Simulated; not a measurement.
## One crystal, many levels of theory: GaS/GaS (GaSe type bilayer)

Which level of theory is worth its cost for the gap of GaS/GaS (GaSe type bilayer)?

Calculated with an electronic-structure code; density functionals, hybrids and G0W0, plane waves, PAW.

**1. Set-up**

The cell holds 8 atoms: 4 Ga and 4 S. Cell: a = 3.593 Å, b = 3.593 Å, c = 47.900 Å, α = 90.0°, β = 90.0°, γ = 120.0°. Regions: layer 1 (GaS), 4 atoms (2 Ga and 2 S); layer 2 (GaS), 4 atoms (2 Ga and 2 S). Vacuum lies along c.

The structure was relaxed with PBE-D3(BJ). The runs that relaxed it are not among those shown. The Coulomb interaction is cut off across the vacuum.

**2. PBE on the 6×6×1 mesh**

The cheap functional maps the bands first; the places of the edges decide which points the dearer methods must see.

This step: DFT, PBE, plane waves, PAW; PAW set soft_1.

The input, input.yaml:

```yaml
crystal:
  lattice:
    - [3.5934401133, 0.0, 0.0]
    - [-1.7967200567, 3.1120104251, 0.0]
    - [0.0, 0.0, 47.9]
  atoms:
    - { symbol: Ga, position: [0.3333333333, 0.6666666667, 0.4452408482] }
    - { symbol: Ga, position: [0.3333333333, 0.6666666667, 0.3941073508] }
    - { symbol: S, position: [0.6666666667, 0.3333333333, 0.4679390523] }
    - { symbol: S, position: [0.6666666667, 0.3333333333, 0.3713227471] }
    - { symbol: Ga, position: [0.0, 0.0, 0.6058921626] }
    - { symbol: Ga, position: [0.0, 0.0, 0.5547562078] }
    - { symbol: S, position: [0.3333333333, 0.6666666667, 0.6286772529] }
    - { symbol: S, position: [0.3333333333, 0.6666666667, 0.5320696452] }
  periodic: [true, true, false]
kpoints:
  mp_grid: { grid: [6, 6, 1] }
  band_path:
    path:
      - [0, 0, 0]
      - [0.5, 0, 0]
      - [0.3333333333333, 0.3333333333333, 0]
      - [0, 0, 0]
    npoints: 10
hamiltonian:
  xc: pbe
  pseudopotentials: { kind: paw, paw: { folder: soft_1 } }
scf:
  occupations: { method: fermi_dirac, width: 0.02 }
  n_extra_bands: 6
output:
  eigenvalues: true
  write_density: true
  write_potential: true
  elf: true
  volumetric_format: npy
```

Command:

```
$ dft run input.yaml --threads 4 --pin off --max-ram 17510MiB --backend cpu --events-out ev --progress --plain --runs-dir out
```

Numbers of over 12 decimals in the logs are rounded to 6 here.

What it wrote:

```text
scf.n_extra_bands = 6 over 38 filled bands (N_el = 76.0): the run solves 44 bands
Engine: dft, aarch64-unknown-linux-gnu
Pseudopotentials: kind: paw
Pseudopotential: Ga, paw, valence charge 13, recommended cutoff 420 eV (normal), soft_1/Ga.paw
Pseudopotential: S, paw, valence charge 6, recommended cutoff 420 eV (normal), soft_1/S.paw
Functional definition: PBE
  parameter kappa = 0.804
  parameter beta = 0.066725
  exchange = pbe_x(kappa = kappa, mu = beta*pi^2/3)
  correlation = pbe_c(beta = beta)
Crystal: 8 atoms, lattice volume = 535.657 Å³
Basis set: ecut = 420 eV, 10277 PW (Γ)
Bands: 44, of which v1, the nominal top of the filled ones, is band 38 counted from 1 (37 counted from 0)
Symmetry: 6 space group operations
Space group: P3m1 (ITA 156), of the structure as read, at distance tolerance 8.1e-5 Å
k-points: 7 of 36 (time reversal used)
Non-local potential: Ga, projectors of the file, l = 0: 2, l = 1: 2, l = 2: 3, l = 3: 1
Non-local potential: S, projectors of the file, l = 0: 2, l = 1: 2, l = 2: 1
PAW form: soft (Blöchl's): semilocal exchange-correlation on the pseudo side does not see the compensation charge
PAW one-centre angular grid: Ga, 590 points (default); XC on 64 Gauss nodes
PAW one-centre angular grid: S, 110 points (default); XC on 64 Gauss nodes
Initial density: superposition of atomic densities (neutral atoms: chi_scale 0, normalization atom)
Initial wavefunctions: pseudopotential atomic-orbital guess
Functional: x = pbe(κ = 0.804, μ = 0.219515), c = pbe(β = 0.066725)
SCF iter   1: F=—  HF=-18746.399426 eV  |F-HF|=—  |Δ(HF+E_count)|=         —  Δρ=2.50e-2  dr2=3.81e0  ethr=3.10e-3  ⟨swp⟩=12.7  Hψ=1860  notcnv=0
preconditioner: auto → Resta (q_TF=auto, 1.970 Å⁻¹)  ε∞=2.1  [insulator: Δε(μ)=2.344 eV  Ē_g=13.324 eV  σ=0.020 eV  W_gap=1.00  n_scr=30 (ndim 8)  ℏωp=14.0 eV  f_vac=0.666  D(μ)=0.00/eV (n_scr^D=0)  ε∞_Penn≈2.1  vacuum switching on, ρ_ref=1.3e-2 e/Å³]
SCF iter   2: F=—  HF=-18745.588469 eV  |F-HF|=—  |Δ(HF+E_count)|=   8.11e-1  Δρ=1.31e-2  dr2=7.33e-1  ethr=3.10e-3  ⟨swp⟩=4.7  Hψ=797  notcnv=0  defer=14
SCF iter   3: F=—  HF=-18745.535925 eV  |F-HF|=—  |Δ(HF+E_count)|=   5.25e-2  Δρ=5.72e-3  dr2=1.58e-1  ethr=9.64e-4  ⟨swp⟩=4.6  Hψ=711  notcnv=0  defer=14
SCF iter   4: F=—  HF=-18745.527851 eV  |F-HF|=—  |Δ(HF+E_count)|=   8.07e-3  Δρ=1.59e-3  dr2=8.85e-3  ethr=2.09e-4  ⟨swp⟩=3.6  Hψ=710  notcnv=0  defer=14
SCF iter   5: F=—  HF=-18745.528765 eV  |F-HF|=—  |Δ(HF+E_count)|=   9.13e-4  Δρ=4.60e-4  dr2=2.55e-3  ethr=1.16e-5  ⟨swp⟩=3.0  Hψ=795  notcnv=0  defer=14
SCF iter   6: F=—  HF=-18745.528164 eV  |F-HF|=—  |Δ(HF+E_count)|=   6.00e-4  Δρ=1.97e-4  dr2=5.13e-4  ethr=3.36e-6  ⟨swp⟩=2.6  Hψ=631  notcnv=0  defer=14
SCF iter   7: F=—  HF=-18745.528209 eV  |F-HF|=—  |Δ(HF+E_count)|=   4.47e-5  Δρ=1.01e-4  dr2=1.24e-4  ethr=6.75e-7  ⟨swp⟩=3.6  Hψ=625  notcnv=0  defer=14
SCF iter   8: F=—  HF=-18745.528251 eV  |F-HF|=—  |Δ(HF+E_count)|=   4.19e-5  Δρ=4.18e-5  dr2=1.95e-5  ethr=1.63e-7  ⟨swp⟩=2.7  Hψ=502  notcnv=0  defer=14
SCF iter   9: F=—  HF=-18745.528364 eV  |F-HF|=—  |Δ(HF+E_count)|=   1.13e-4  Δρ=2.17e-5  dr2=2.67e-5  ethr=2.57e-8  ⟨swp⟩=2.4  Hψ=579  notcnv=0  defer=14
SCF iter  10: F=—  HF=-18745.528361 eV  |F-HF|=—  |Δ(HF+E_count)|=   2.41e-6  Δρ=4.36e-6  dr2=2.00e-7  ethr=2.57e-8  ⟨swp⟩=2.0  Hψ=351  notcnv=0  defer=14
SCF iter  11: F=-18745.528361 eV  HF=-18745.528361 eV  |F-HF|=3.20e-8  |Δ(HF+E_count)|=   1.93e-8  Δρ=1.64e-6  dr2=3.82e-8  ethr=1.32e-10  ⟨swp⟩=16.3  Hψ=1388  notcnv=0
SCF 1 converged in 11 iterations: F = -18745.528361 eV  dr2 = 3.82e-8
[...]
NSCF: frozen V_eff on 31 k-points
WARN: The output density's exchange-correlation potential varies sharply where the density is thin. Do not read a vacuum level from v_tot or v_xc, or from such a field of the output density. On a cell that repeats whose density bears no net charge and no dipole along the vacuum's axis use v_es (v_loc + v_h of the components); under efield.dipole_correction with no amplitude use v_es + v_field, which holds any externa [...]
SCF converged after 11 iterations
Free energy (F): -18745.528361 eV
Harris-Foulkes:  -18745.528361 eV  (|F-HF|=3.20e-8)
Internal energy: -18745.528361 eV  (E = F + TS)
E sigma→0 (E₀):  -18745.528361 eV
Fermi energy:    -4.910313 eV
--- Per-component energies (eV) ---
  E_band       = -1219.091847
  E_kinetic    = 867.845450
  E_local      = -340301.957474  (includes V_loc(G=0)·N_el)
  E_nonlocal   = -233.489368
  E_hartree    = 170334.157550
  E_xc         = -607.605285
  E_vxc        = -552.844219  (∫ρ·V_xc dr)
  E_paw        = -10400.399727  (= ΣΔE_a)
  E_vpaw       = -1666.961098  (= ΣTr[D̂ρ^β])
  E_aug_tail   = -0.000846  (compensation charges beyond the density's cutoff)
  E_ewald      = 161595.921338
  E_smearing   = -0.000000  (= −TS)
  E_closure    = 0.000000  (closes the sum)
  Σ components = -18745.528361   (vs F -18745.528361, Δ=0.00e0)
--- Band table (eV; the first three rows and the last of 7) ---
  k-point 0: bands = [... 34 lower, -6.9854, -6.9854, -6.6818, -5.9588, -3.7870, -3.4098, -2.6596, -2.5853, ... 2 higher]
  k-point 1: bands = [... 34 lower, -7.3772, -7.3245, -6.4452, -5.9875, -2.7804, -2.6629, -2.3795, -2.3100, ... 2 higher]
  k-point 2: bands = [... 34 lower, -7.9634, -7.8926, -6.7739, -6.6393, -3.6159, -3.3995, -3.1041, -2.9720, ... 2 higher]
  k-point 6: bands = [... 34 lower, -7.9209, -7.8506, -7.6236, -7.5291, -3.5627, -3.5065, -2.3891, -2.3828, ... 2 higher]
```

The job ended after 29 s (4 threads of Arm Neoverse N1, shared host; peak memory 1.1 GiB; 1.9 min of CPU time).

This step gave:

- filled bands: 38
- gap: 2.074 eV
- valence top at: k = (0.100, 0.000, 0.000)
- conduction bottom at: M
- least direct gap: 2.172 eV
- cell height: 47.9 Å
- thickness between outer atoms: 12.33 Å
- ionisation potential (top face): 5.938 eV
- electron affinity (top face): 3.864 eV

The gap is indirect, with the least direct gap 0.10 eV higher.

**3. PBE+SOC on the 6×6×1 mesh**

Spin-orbit coupling can split or shift the edges; a non-collinear run measures by how much.

This step: DFT, PBE with spin-orbit coupling, plane waves, PAW; PAW set soft_1.

input.yaml, the sections that differ from step 2:

```yaml
kpoints:
  mp_grid: { grid: [6, 6, 1] }
  band_path:
    path:
      - [0.0, 0.0, 0.0]
      - [0.5, 0.0, 0.0]
      - [0.3333333333, 0.3333333333, 0.0]
      - [0.1, 0.0, 0.0]
    npoints: 1
hamiltonian:
  xc: pbe
  pseudopotentials: { kind: paw_fr, paw: { folder: soft_1 } }
scf:
  occupations: { method: fixed }
  n_extra_bands: 12
magnetization:
  noncollinear: true
  spin_orbit: true
# crystal, output: as in step 2
```

What it wrote:

```text
[...]
non-collinear run that drives no moment, with spin-orbit: no starting moment large enough to seed its density (crystal.atoms[].spin), no starting occupations that ask for one, no magnetisation constraint and no magnetic field, so the semilocal B_xc is pinned to zero
Crystal: 8 atoms, lattice volume = 535.657 Å³
Basis set: ecut = 420 eV, 10277 PW (Γ)
Bands: 88, of which v1, the nominal top of the filled ones, is band 76 counted from 1 (75 counted from 0)
Symmetry: 6 space group operations + 6 with time reversal
[...]
k-points: 7 of 36 (time reversal used)
Projection manifold: j_resolved (fully-relativistic pseudo-atomic orbitals)
[...]
site 3: m = (+0.0000, +0.0000, +0.0000) μB, |m| = 0.0000 μB  (R = 0.97 Å)
  site 4: m = (+0.0000, +0.0000, +0.0000) μB, |m| = 0.0000 μB  (R = 0.97 Å)
  site 5: m = (+0.0000, +0.0000, +0.0000) μB, |m| = 0.0000 μB  (R = 0.97 Å)
  site 6: m = (+0.0000, +0.0000, +0.0000) μB, |m| = 0.0000 μB  (R = 0.97 Å)
  site 7: m = (+0.0000, +0.0000, +0.0000) μB, |m| = 0.0000 μB  (R = 0.97 Å)
Free energy (F): -18745.870486 eV
[...]
Internal energy: -18745.870486 eV  (E = F + TS)
E sigma→0 (E₀):  -18745.870486 eV
Fermi energy:    -5.956435 eV
[...]
--- Band table (eV; the first three rows and the last of 7) ---
  k-point 0: bands = [... 72 lower, -6.6763, -6.6763, -5.9564, -5.9564, -3.7865, -3.7865, -3.4094, -3.4094, ... 8 higher]
  k-point 1: bands = [... 72 lower, -6.4441, -6.4437, -5.9869, -5.9861, -2.7804, -2.7794, -2.6630, -2.6624, ... 8 higher]
  k-point 2: bands = [... 72 lower, -6.7743, -6.7719, -6.6398, -6.6373, -3.6159, -3.6156, -3.3999, -3.3989, ... 8 higher]
  k-point 6: bands = [... 72 lower, -7.6336, -7.6136, -7.5355, -7.5225, -3.5724, -3.5517, -3.5155, -3.4961, ... 8 higher]
[key lines of the parts left out:]
SCF converged after 11 iterations
Magnetization: |M| = 0.0000 μB,  M = (+0.0000, +0.0000, +0.0000) μB
```

Wall time 2 min (4 threads); peak memory 3.4 GiB.

This step gave:

- gap: 2.072 eV
- valence top at: k = (0.100, 0.000, 0.000)
- conduction bottom at: M
- least direct gap: 2.170 eV
- cell height: 47.9 Å
- thickness between outer atoms: 12.33 Å
- ionisation potential (top face): 5.936 eV
- electron affinity (top face): 3.864 eV

The gap is that of PBE.

**4. HSE06 on the 6×6×1 mesh**

The screened hybrid is the usual rung above semilocal functionals: a quarter of exact exchange, cut off beyond a few ångström.

This step: DFT, HSE06, plane waves, PAW; PAW set soft_1.

input.yaml: that of step 3 with these lines changed.

```diff
@@ -25,10 +25,7 @@
 hamiltonian:
-  xc: pbe
-  pseudopotentials: { kind: paw_fr, paw: { folder: soft_1 } }
+  xc: hse06
+  pseudopotentials: { kind: paw, paw: { folder: soft_1 } }
 scf:
   occupations: { method: fixed }
-  n_extra_bands: 12
-magnetization:
-  noncollinear: true
-  spin_orbit: true
+  n_extra_bands: 6
 output:
```

What it wrote:

```text
[...]
davidson cushion auto → on  (no smearing: the cushion is to keep the highest requested band from converging to the state above it; pin scf.eigensolver.cushion to override)
Crystal: 8 atoms, lattice volume = 535.657 Å³
Basis set: ecut = 420 eV, 10277 PW (Γ)
Bands: 44, of which v1, the nominal top of the filled ones, is band 38 counted from 1 (37 counted from 0)
[... 1 set-up line as in the run before ...]
[...]
k-points: 7 of 36 (time reversal used)
[...]
k-point 0: bands = [... 34 lower, -7.6783, -7.6783, -7.2935, -6.5240, -3.3632, -2.9872, -2.2414, -2.1653, ... 2 higher]
  k-point 1: bands = [... 34 lower, -8.1026, -8.0454, -7.0637, -6.5768, -2.3081, -2.1964, -2.0166, -1.9224, ... 2 higher]
  k-point 2: bands = [... 34 lower, -8.7434, -8.6664, -7.4073, -7.2650, -3.4112, -3.1786, -2.6717, -2.5416, ... 2 higher]
  k-point 6: bands = [... 34 lower, -8.7381, -8.6780, -8.2941, -8.2136, -3.4365, -3.3868, -1.8888, -1.8888, ... 2 higher]
  the weakly bound empty levels are not read free of the cell's end (exact_exchange)
[key lines of the parts left out:]
Free energy (F): -18749.882857 eV
Fermi energy:    -6.524049 eV
```

Wall time 7.4 min (4 threads); peak memory 9.1 GiB.

This step gave:

```
gap                             : 2.814 eV
valence top at                  : k = (0.100, 0.000, 0.000)
conduction bottom at            : M
least direct gap                : 3.161 eV
ionisation potential (top face) : 6.515 eV
electron affinity (top face)    : 3.701 eV
```

The gap stands +0.74 eV against PBE.

**5. G0W0@PBE, 6×6×1 mesh, 496 empty bands, screening to 55 eV, PAW set soft_1 files**

G0W0 replaces the xc potential by the self-energy, built once from these orbitals. Only a window of levels is corrected, while the sums run over the empty bands that the input names. This step takes PAW set soft_1 files.

This step: G0W0 on PBE, plane waves, PAW; PAW set soft_1.

input.yaml: that of step 4 with these lines changed.

```diff
@@ -17,11 +17,4 @@
   mp_grid: { grid: [6, 6, 1] }
-  band_path:
-    path:
-      - [0.0, 0.0, 0.0]
-      - [0.5, 0.0, 0.0]
-      - [0.3333333333, 0.3333333333, 0.0]
-      - [0.1, 0.0, 0.0]
-    npoints: 1
 hamiltonian:
-  xc: hse06
+  xc: pbe
   pseudopotentials: { kind: paw, paw: { folder: soft_1 } }
@@ -29,8 +22,8 @@
   occupations: { method: fixed }
-  n_extra_bands: 6
-output:
-  eigenvalues: true
-  write_density: true
-  write_potential: true
-  elf: true
-  volumetric_format: npy
+  convergence: { dr2_threshold: 1.0e-10 }
+gw:
+  n_empty_bands: 496
+  ecut_chi: 55.0
+  qp_bands: [v2, c2]
+  qp_kpoints: band_edges
+  screening: { model: contour_deformation }
```

What it wrote:

```text
[...]
Crystal: 8 atoms, lattice volume = 535.657 Å³
Basis set: ecut = 420 eV, 10277 PW (Γ)
Bands: 46, of which v1, the nominal top of the filled ones, is band 38 counted from 1 (37 counted from 0)
[... 1 set-up line as in the run before ...]
[...]
k-points: 7 of 36 (time reversal used)
[...]
1    40     -2.6630   -10.3522    -3.6392   -14.9878  0.7753    -1.6495    -1.6667  root
[...]
6    37     -7.6236   -15.8717     1.8044   -13.4309  0.7625    -8.2675    -8.2600  root
     6    38     -7.5291   -16.4498     1.9527   -13.8951  0.7587    -8.1378    -8.1311  root
     6    39     -3.5627    -7.3657    -3.2705   -11.0550  0.7885    -3.1415    -3.1439  root
     6    40     -3.5065    -7.4342    -3.2758   -11.1301  0.7877    -3.0839    -3.0864  root
[key lines of the parts left out:]
SCF converged after 15 iterations
Free energy (F): -18745.528361 eV
Fermi energy:    -5.958820 eV
```

The job ended after 19 min (4 threads; peak memory 6.9 GiB).

This step gave:

| Property | Result |
| --- | --- |
| bands summed | 534 |
| plane waves in the screening matrix | 489 |
| G0W0 gap on the mesh | 3.065 eV |
| k of the valence top | 0, 0, 0 |
| k of the conduction bottom | 0, -0.5, 0 |
| starting gap on the mesh | 2.102 eV |
| least direct G0W0 gap on the computed points | 3.488 eV |

The gap on the mesh goes from 2.10 eV to 3.06 eV, a correction of +0.96 eV. Between the two edge states, bare exchange in place of the xc potential would open the gap by 5.83 eV, and correlation takes back 4.86 eV. The start differs from the 2.07 eV found before because this mesh misses an edge.

**6. The ladder**

Times are wall times on 4 threads of Arm Neoverse N1, shared host, good to a factor of about two. G0W0 rows are gaps on the mesh, lowered by the amount that the mesh misses the start's edges, a rough step that assumes the same correction there, and left as they are where G0W0 moved an edge. Each GW time includes its own self-consistent start, and the row with a band path holds that path's cost.

```
   level   mesh  empty bands, cutoff  gap (eV)  least direct gap (eV)     time
     PBE  6×6×1                    -      2.07                   2.17     29 s
 PBE+SOC  6×6×1                    -      2.07                   2.17    2 min
   HSE06  6×6×1                    -      2.81                   3.16  7.4 min
G0W0@PBE  6×6×1           496, 55 eV      3.04                      -   19 min
```

**7. What came out**

| Quantity | Value |
| --- | --- |
| PBE | 2.07 eV |
| PBE+SOC | 2.07 eV |
| HSE06 | 2.81 eV |
| G0W0@PBE | 3.04 eV (534 bands) |
| how G0W0 is read | gap on the mesh, lowered by the amount that the mesh misses the start's edges, a rough step that assumes the same correction there |
| known limits | not at the basis limit; coarse mesh for a sheet; no spin-orbit coupling |

In words: The lowest rung within 0.25 eV of G0W0@PBE is HSE06 (2.81 eV). Of the functionals, HSE06 lies nearest G0W0@PBE (−0.22 eV), at 0.40 times its time. Spin-orbit coupling changes the PBE gap by −0.001 eV; only rows marked SOC hold it. Bands and cutoff are finite, so the gap is not at the basis limit. The miss can reach some tenths of an eV and take either sign; the mesh is an error of its own. The mesh in the plane is coarse for a sheet; gap and any exciton binding can still move on denser ones.

[Paths, hosts, dates, memory and timing lines, banners, echoed tables and standing remarks are left out of the program output.]

[Logs are printed without paths, hosts, clocks, repeated set-up lines and the standing remarks that a program may print on its own settings, such as how far it seeks lower states.]

[Runs of the session that timed out or met a known fault of the program may be left out.]

[Cells called generated may have been cut or substituted from an entry of the Crystallography Open Database or the Materials Project.]

[Hosts, paths, dates, database ids (printed as entryN), source tags and the programs' standing remarks are cut or masked in the printed files.]
